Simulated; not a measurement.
# Simulated STM of Ag(111)-c(4x2)-P, fcc site, part 3 of 3

Aim: Tersoff-Hamann images and vacuum spectra of Ag(111)-c(4x2)-P, fcc site.

Plane-wave DFT, PBEsol, built-in PAW (the session's first sound run).

So far, work function, upper face (eV): step 2 (relaxation) 5.36; step 3 (band densities for the images) 5.37.

## (5) A changed input

Level of this step: plane-wave DFT, PBEsol, built-in PAW; Tersoff-Hamann images.

Another changed input: it repeats the earlier run that gave the images with crystal.symmetry to detect: false and scf.convergence.dr2_threshold from 1e-09 to 0.0001; its output block differs too.

Input file input.yaml:

```yaml
crystal:
  lattice:
    - [5.7841334701, 0.0, 0.0]
    - [0.0, 5.009206524, 0.0]
    - [0.0, 0.0, 26.0376484837]
  atoms:
    - { symbol: Ag, position: [0.0, 0.0, 0.3264503707] }
    - { symbol: Ag, position: [0.25, 0.5, 0.3264503707] }
    - { symbol: Ag, position: [0.5, 0.0, 0.3264503707] }
    - { symbol: Ag, position: [0.75, 0.5, 0.3264503707] }
    - { symbol: Ag, position: [0.0, 0.66666667, 0.4171406879] }
    - { symbol: Ag, position: [0.25, 0.16666667, 0.4171406879] }
    - { symbol: Ag, position: [0.5, 0.66666667, 0.4171406879] }
    - { symbol: Ag, position: [0.75, 0.16666667, 0.4171406879] }
    - { symbol: Ag, position: [0.0014991379, 0.3362617374, 0.5061123595] }
    - { symbol: Ag, position: [0.25, 0.8353078119, 0.505329659] }
    - { symbol: Ag, position: [0.4985008621, 0.3362617374, 0.5061123595] }
    - { symbol: Ag, position: [0.75, 0.8310278101, 0.5053238664] }
    - { symbol: Ag, position: [-0.012084772, -0.006054669, 0.5937830506] }
    - { symbol: Ag, position: [0.25, 0.5243568972, 0.5979975363] }
    - { symbol: Ag, position: [0.512084772, -0.006054669, 0.5937830506] }
    - { symbol: Ag, position: [0.75, 0.4917685734, 0.595559927] }
    - { symbol: P, position: [0.25, 0.1552026409, 0.656237731] }
  symmetry: { detect: false }
kpoints:
  mp_grid: { grid: [10, 12, 1] }
hamiltonian:
  xc: pbesol
scf:
  occupations: { method: fermi_dirac, width: 0.05 }
  convergence: { dr2_threshold: 0.0001 }
  n_extra_bands: 33
efield:
  axis: 3
  dipole_correction: true
  ramp_position: 0.97
  ramp_width: 0.06
output:
  band_densities: [{ e_range: [-0.4, 0] }, { e_range: [0, 0.4] }]
  write_potential: true
  write_density: true
  volumetric_format: npy
```

The run is started by

```sh
> dft run input.yaml --threads 4 --pin off --max-ram 12288MiB --backend cpu --events-out ev --progress --plain --runs-dir out
```

Numbers of over 12 decimals in the logs are rounded to 6 here.

The program printed:

```text
[...]
Crystal: 17 atoms, lattice volume = 754.413 Å³
Basis set: ecut = 420 eV, 14761 PW (Γ)
Bands: 188, of which v1, the nominal top of the filled ones, is band 155 counted from 1 (154 counted from 0)
Symmetry: 1 space group operations
k-points: 62 of 120 (time reversal used)
[...]
SCF iter   1: F=—  HF=-121091.899513 eV  |F-HF|=—  |Δ(HF+E_count)|=         —  Δρ=5.77e-3  dr2=2.73e-1  ethr=1.77e-3  p=-0.117 e·Å  D=-2.81e-2 V/Å  ΔV_dip=0.73 eV  dr2_dipole=1.46e-2  V_vac-E_F(+/−)=5.26/4.53 eV  ⟨swp⟩=7.2  Hψ=48880  notcnv=0  defer=1050
[...]
SCF iter   6: F=-121091.852041 eV  HF=-121091.852047 eV  |F-HF|=5.60e-6  |Δ(HF+E_count)|=   5.35e-6  Δρ=2.64e-5  dr2=8.50e-6  ethr=2.14e-8  p=-0.116 e·Å  D=-2.79e-2 V/Å  ΔV_dip=0.73 eV  dr2_dipole=9.65e-7  V_vac-E_F(+/−)=5.37/4.64 eV  ⟨swp⟩=16.8  Hψ=60869  notcnv=0
SCF 1 converged in 6 iterations: F = -121091.852041 eV  dr2 = 8.50e-6
[...]
SCF converged after 6 iterations
Free energy (F): -121091.852041 eV
[...]
Internal energy: -121091.808729 eV  (E = F + TS)
E sigma→0 (E₀):  -121091.830385 eV
Entropy (-TS):   -0.043313 eV (-2.548 meV/atom)
Fermi energy:    3.304584 eV
Dipole field:    D = -0.027191 V/Å  (p = -0.113365 e·Å, saw-weighted, corrected)
Work function:   Φ+ = 5.3600 eV   Φ− = 4.6520 eV
[...]
--- Band table (eV; the first three rows and the last of 62) ---
  k-point 0: bands = [... 151 lower, 2.7902, 3.0588, 3.2806, 3.5233, 3.8651, 4.1516, 4.1758, 4.5339, ... 29 higher]
  k-point 1: bands = [... 151 lower, 2.7987, 3.0653, 3.0716, 3.3089, 3.8058, 3.9608, 4.1431, 4.6077, ... 29 higher]
  k-point 2: bands = [... 151 lower, 2.6058, 2.8898, 3.0909, 3.2468, 3.4759, 4.0252, 4.1199, 4.7290, ... 29 higher]
  k-point 61: bands = [... 151 lower, 1.3841, 1.4243, 2.2359, 2.3471, 2.7888, 3.0037, 3.9941, 4.0776, ... 29 higher]
--- Band densities, each state counted as filled ---
  window                                       electrons  max residual (eV)  cut levels
  e_range: [-0.4, 0]                            2.250000             4.4e-4           0
  e_range: [0, 0.4]                             1.750000             3.5e-4           0
```

It took 3.7 min on 4 threads of Intel Xeon Platinum 8488C (Sapphire Rapids), shared host; peak memory 8.8 GiB.

```tsv
quantity	this run	earlier run	difference
work function, upper face (eV)	5.360	5.369	-0.0088
work function, lower face (eV)	4.652	4.642	0.010
dipole along the normal (e·Å)	-0.1134	-0.1164	0.0031
decay constant at -0.4 V (Å⁻¹)	1.325	1.325	-4.0e-5
corrugation at -0.4 V, setpoint from 3 Å (Å)	1.819	1.819	-5.0e-6
decay constant at +0.4 V (Å⁻¹)	1.247	1.247	-2.9e-4
corrugation at +0.4 V, setpoint from 3 Å (Å)	1.495	1.495	-2.0e-6
```

What moves beyond 0.01 in its unit (for the dipole 0.5 % and 5e-5 e·Å, for corrugations under 0.1 Å a tenth of their size): dipole along the normal (+0.00307 e·Å) and work function, lower face (+0.0104 eV).

The change shows in the results, which are not taken further.

## (6) Results

```yaml
work_function: 5.37 eV
filled_states_sample_bias_minus_0p05_v_setpoint_the_mean_density_at_3_a: corrugation 1.8 Å, highest over P
filled_states_sample_bias_minus_0p05_v_setpoint_the_mean_density_at_4p5_a: corrugation 1.00 Å, highest over P
filled_states_sample_bias_minus_0p4_v_setpoint_the_mean_density_at_3_a: corrugation 1.8 Å, highest over P
filled_states_sample_bias_minus_0p4_v_setpoint_the_mean_density_at_4p5_a: corrugation 1.2 Å, highest over P
filled_states_sample_bias_minus_1p2_v_setpoint_the_mean_density_at_3_a: corrugation 1.6 Å, highest over P
filled_states_sample_bias_minus_1p2_v_setpoint_the_mean_density_at_4p5_a: corrugation 1.0 Å, highest over P
empty_states_sample_bias_plus_0p05_v_setpoint_the_mean_density_at_3_a: corrugation 1.3 Å, highest over P
empty_states_sample_bias_plus_0p05_v_setpoint_the_mean_density_at_4p5_a: corrugation 0.66 Å, highest over P
empty_states_sample_bias_plus_0p4_v_setpoint_the_mean_density_at_3_a: corrugation 1.5 Å, highest over P
empty_states_sample_bias_plus_0p4_v_setpoint_the_mean_density_at_4p5_a: corrugation 0.89 Å, highest over P
empty_states_sample_bias_plus_1p2_v_setpoint_the_mean_density_at_3_a: corrugation 1.4 Å, highest over P
empty_states_sample_bias_plus_1p2_v_setpoint_the_mean_density_at_4p5_a: corrugation 0.99 Å, highest over P
```

The bright spots lie over P in the filled states and over P in the empty states, with corrugations from 0.66 to 1.8 Å. Between 3 and 5 Å the density falls as exp(−2κz) with κ from 1.22 to 1.35 Å⁻¹, so the current drops by a factor of 11 to 15 per ångström. Windows of 0.1 eV or less hold few states of the mesh, so their images are sensitive to sampling. The Tersoff-Hamann model takes an s-wave tip and leaves out forces between tip and sample. The in-plane cell was held at the value typed in, not relaxed. Spin-orbit coupling is left out, which matters for the bands of elements this heavy.

[Logs are printed without paths, hosts, clocks, repeated set-up lines and the standing remarks that a program may print on its own settings, such as how far it seeks lower states.]

[Hosts, paths, dates, database ids (printed as entryN), source tags and the programs' standing remarks are cut or masked in the printed files.]
